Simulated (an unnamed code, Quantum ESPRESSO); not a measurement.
# honeycomb InP, 1 layer: response to a perpendicular field, part 7 of 7

Aim: how honeycomb InP, 1 layer screens a field along its normal, and what the field does to its bands.

Quantum ESPRESSO 7.5; plane-wave DFT, RPBE, GBRV ultrasoft pseudopotentials made under PBE; geometry and cross-check by the unnamed code with PAW datasets.

So far. Step 14 (Density by pp.x): The density integrates to 18.000 electrons, as the 18 of the input ask. Step 19 (Cross-check with the unnamed code: field 0.1 V/Å): At 0.1 V/Å the unnamed code's dipole is 0.1126 e Å against 0.1178 from pw.x, under another functional.

## 23. Ground state, with electron_maxstep = 5

Another try, with an input changed as a hurried user might.

f1.bad.in

```
&control
  prefix = 'f1.bad'
  outdir = './out'
  pseudo_dir = './pseudo'
  calculation = 'scf'
  tprnfor = .true.
  tefield = .true.
  dipfield = .true.
/
&system
  ibrav = 0
  nat = 2
  ntyp = 2
  ecutwfc = 40
  ecutrho = 200
  input_dft = 'rpbe'
  occupations = 'smearing'
  smearing = 'fd'
  degauss = 0.004
  edir = 3
  emaxpos = 0.97
  eopreg = 0.04
  eamp = 0.00194469
/
&electrons
  conv_thr = 1e-09
  mixing_beta = 0.4
  electron_maxstep = 5
  mixing_mode = 'plain'
/
ATOMIC_SPECIES
  P   30.9738  p_pbe_v1.5.uspp.F.UPF
  In  114.8180  in_pbe_v1.4.uspp.F.UPF
CELL_PARAMETERS angstrom
  4.22032262281796 0.00000000000000 -0.00000000000000
  -2.11016131140898 3.65490660352653 -0.00000000000000
  -0.00000000000000 -0.00000000000000 17.50000000000000
ATOMIC_POSITIONS crystal
  P   0.666666666667 0.333333333333 0.485775125302
  In  0.333333333333 0.666666666667 0.514224874698
K_POINTS automatic
  6 6 1 0 0 0
```

Started as:

```console
$ OMP_NUM_THREADS=1 mpirun -n 2 pw.x -nk 2 -in f1.bad.in > f1.bad.out
```

Log:

```text
[banner, memory and clock lines left out]
Program PWSCF v.7.5 starts

          URL

     Presently no symmetry can be used with electric field

     IMPORTANT: XC functional enforced from input :
     Exchange-correlation= RPBE
                           (   1   4  44   4   0   0   0)
     Any further DFT definition will be discarded
     Please, verify this is what you really want

     G-vector sticks info

     bravais-lattice index     =            0
     lattice parameter (alat)  =       7.9753  a.u.
     unit-cell volume          =    1821.6150 (a.u.)^3
     number of atoms/cell      =            2
     number of atomic types    =            2
     number of electrons       =        18.00
     number of Kohn-Sham states=           13
     kinetic-energy cutoff     =      40.0000  Ry
     charge density cutoff     =     200.0000  Ry
     scf convergence threshold =      1.0E-09
     mixing beta               =       0.4000
     number of iterations used =            8  plain     mixing
     Exchange-correlation= RPBE
                           (   1   4  44   4   0   0   0)

     celldm(1)=   7.975254  celldm(2)=   0.000000  celldm(3)=   0.000000
     celldm(4)=   0.000000  celldm(5)=   0.000000  celldm(6)=   0.000000

     crystal axes: (cart. coord. in units of alat)
               a(1) = (   1.000000   0.000000  -0.000000 )
               a(2) = (  -0.500000   0.866025  -0.000000 )
               a(3) = (  -0.000000  -0.000000   4.146602 )

     reciprocal axes: (cart. coord. in units 2 pi/alat)
               b(1) = (  1.000000  0.577350  0.000000 )
               b(2) = (  0.000000  1.154701  0.000000 )
               b(3) = (  0.000000  0.000000  0.241161 )

     PseudoPot. # 1 for P  read from file:
     ./pseudo/p_pbe_v1.5.uspp.F.UPF
     Pseudo is Ultrasoft + core correction, Zval =  5.0
     Generated by new atomic code, or converted to UPF format
     Using radial grid of  903 points,  6 beta functions with:
                l(1) =   0
                l(2) =   0
                l(3) =   1
                l(4) =   1
                l(5) =   2
                l(6) =   2
     Q(r) pseudized with  8 coefficients,  rinner =    1.300   1.300   1.300
                                                       1.300   1.300

     PseudoPot. # 2 for In read from file:
     ./pseudo/in_pbe_v1.4.uspp.F.UPF
     Pseudo is Ultrasoft + core correction, Zval = 13.0
     Generated by new atomic code, or converted to UPF format
     Using radial grid of  889 points,  6 beta functions with:
                l(1) =   0
                l(2) =   0
                l(3) =   1
                l(4) =   1
                l(5) =   2
                l(6) =   2
     Q(r) pseudized with  6 coefficients,  rinner =    1.400   1.400   1.400
                                                       1.400   1.400

[...]
Davidson diagonalization with overlap
     ethr =  1.00E-02,  avg # of iterations =  7.4

     negative rho (up, down):  2.008E-04 0.000E+00

     Adding external electric field

     Computed dipole along edir(3) :
        Dipole                0.4487 Ry au,          1.1406 Debye
        Dipole field          0.0031 Ry au,

        E field amplitude [Ha a.u.]:  1.9447E-03
        Potential amp.       -0.0731 Ry
        Total length         31.7474 bohr

     total energy              =    -148.43986141 Ry
     estimated scf accuracy    <       2.51080249 Ry

     iteration #  2     ecut=    40.00 Ry     beta= 0.40
     Davidson diagonalization with overlap
     ethr =  1.00E-02,  avg # of iterations =  2.0

     negative rho (up, down):  1.768E-04 0.000E+00

     Adding external electric field

     Computed dipole along edir(3) :
        Dipole                0.0175 Ry au,          0.0445 Debye
        Dipole field          0.0001 Ry au,

        E field amplitude [Ha a.u.]:  1.9447E-03
        Potential amp.        0.1158 Ry
        Total length         31.7474 bohr

     total energy              =    -149.04305742 Ry
     estimated scf accuracy    <       0.09255038 Ry

     iteration #  3     ecut=    40.00 Ry     beta= 0.40
     Davidson diagonalization with overlap
     ethr =  5.14E-04,  avg # of iterations =  6.7

     negative rho (up, down):  2.039E-04 0.000E+00

     Adding external electric field

     Computed dipole along edir(3) :
        Dipole                0.2383 Ry au,          0.6057 Debye
        Dipole field          0.0016 Ry au,

        E field amplitude [Ha a.u.]:  1.9447E-03
        Potential amp.        0.0191 Ry
        Total length         31.7474 bohr

     total energy              =    -149.06095644 Ry
     estimated scf accuracy    <       0.03886025 Ry

     iteration #  4     ecut=    40.00 Ry     beta= 0.40
     Davidson diagonalization with overlap
     ethr =  2.16E-04,  avg # of iterations =  4.5

     negative rho (up, down):  2.177E-04 0.000E+00

     Adding external electric field

     Computed dipole along edir(3) :
        Dipole                0.2332 Ry au,          0.5927 Debye
        Dipole field          0.0016 Ry au,

        E field amplitude [Ha a.u.]:  1.9447E-03
        Potential amp.        0.0213 Ry
        Total length         31.7474 bohr

     total energy              =    -149.06569537 Ry
     estimated scf accuracy    <       0.00452570 Ry

     iteration #  5     ecut=    40.00 Ry     beta= 0.40
     Davidson diagonalization with overlap
     ethr =  2.51E-05,  avg # of iterations =  3.9

     negative rho (up, down):  2.390E-04 0.000E+00

     Adding external electric field

     Computed dipole along edir(3) :
        Dipole                0.2184 Ry au,          0.5551 Debye
        Dipole field          0.0015 Ry au,

        E field amplitude [Ha a.u.]:  1.9447E-03
        Potential amp.        0.0278 Ry
        Total length         31.7474 bohr

     total energy              =    -149.06592840 Ry
     estimated scf accuracy    <       0.00033713 Ry

     End of self-consistent calculation

     convergence NOT achieved after   5 iterations: stopping

     XML data file, charge density

Note: The following floating-point exceptions are signalling: IEEE_UNDERFLOW_FLAG
Note: The following floating-point exceptions are signalling: IEEE_UNDERFLOW_FLAG
```

The run ended without convergence. The estimated SCF accuracy went from 2.51 Ry in the first cycle kept to 0.000337 Ry at best and 0.000337 Ry in the last. The change made on purpose: too few SCF iterations.

More iterations help only where the error still falls; otherwise the mixing, the start or the set-up has to change.

## 24. By hand

α = Δp/E = (0.11778 − (0.09034)) e Å / 0.1 V/Å = 0.2744 e Å²/V; times e/(4πε₀) = 14.40 V Å this is 3.951 Å³. With A = 15.425 Å², 4πα/A = 3.219 Å.

## 25. Outcome

```json
{
  "polarisability along the normal, a cell": "3.95 Å³",
  "sheet polarisability 4πα/A": "3.22 Å",
  "dipole without a field": "0.0903 e·Å",
  "Kohn-Sham ionisation potential, upper face": "4.51 eV",
  "gap along the path at 0 V/Å": "1.14 eV",
  "gap along the path at 0.2 V/Å": "1.14 eV",
  "gap along the path at -0.2 V/Å": "1.15 eV"
}
```

**Reading.** The sheet answers a field with a polarisability of 3.95 Å³ a cell, or 4πα/A = 3.22 Å (RPBE, GBRV ultrasoft (made under PBE)). In pw.x the dipole follows the field linearly over the range tried. A perfect conductor 3.22 Å thick would screen alike; the outer atoms lie 0.50 Å apart. At 0.1 V/Å the sheet takes 0.322 eV off the potential drop. At 0.2 V/Å the gap along the path is unchanged within 0.01 eV. Quantum ESPRESSO and the unnamed code give 3.952 and 3.951 Å³ for the polarisability (pw.x from 0 and 0.1 V/Å, the unnamed code from ±0.1 V/Å, under PBE), which agree. The ions stay at their zero-field places, so this is the electrons' response alone. Semilocal gaps are too small, and in strong fields empty levels can belong to the vacuum. Spin-orbit coupling is left out; depending on the atoms that carry the levels of interest, it can split and shift them by tens to hundreds of meV.

[Logs are printed without paths, hosts, clocks, repeated set-up lines and the standing remarks that a program may print on its own settings, such as how far it seeks lower states.]

[Hosts, paths, dates, database ids (printed as entryN), source tags and the programs' standing remarks are cut or masked in the printed files.]

[Maps of the electrostatic potential energy from the unnamed code leave out the sawtooth potential of an applied field or a dipole correction, so their vacuum need not be flat; planar profiles and work functions include it.]
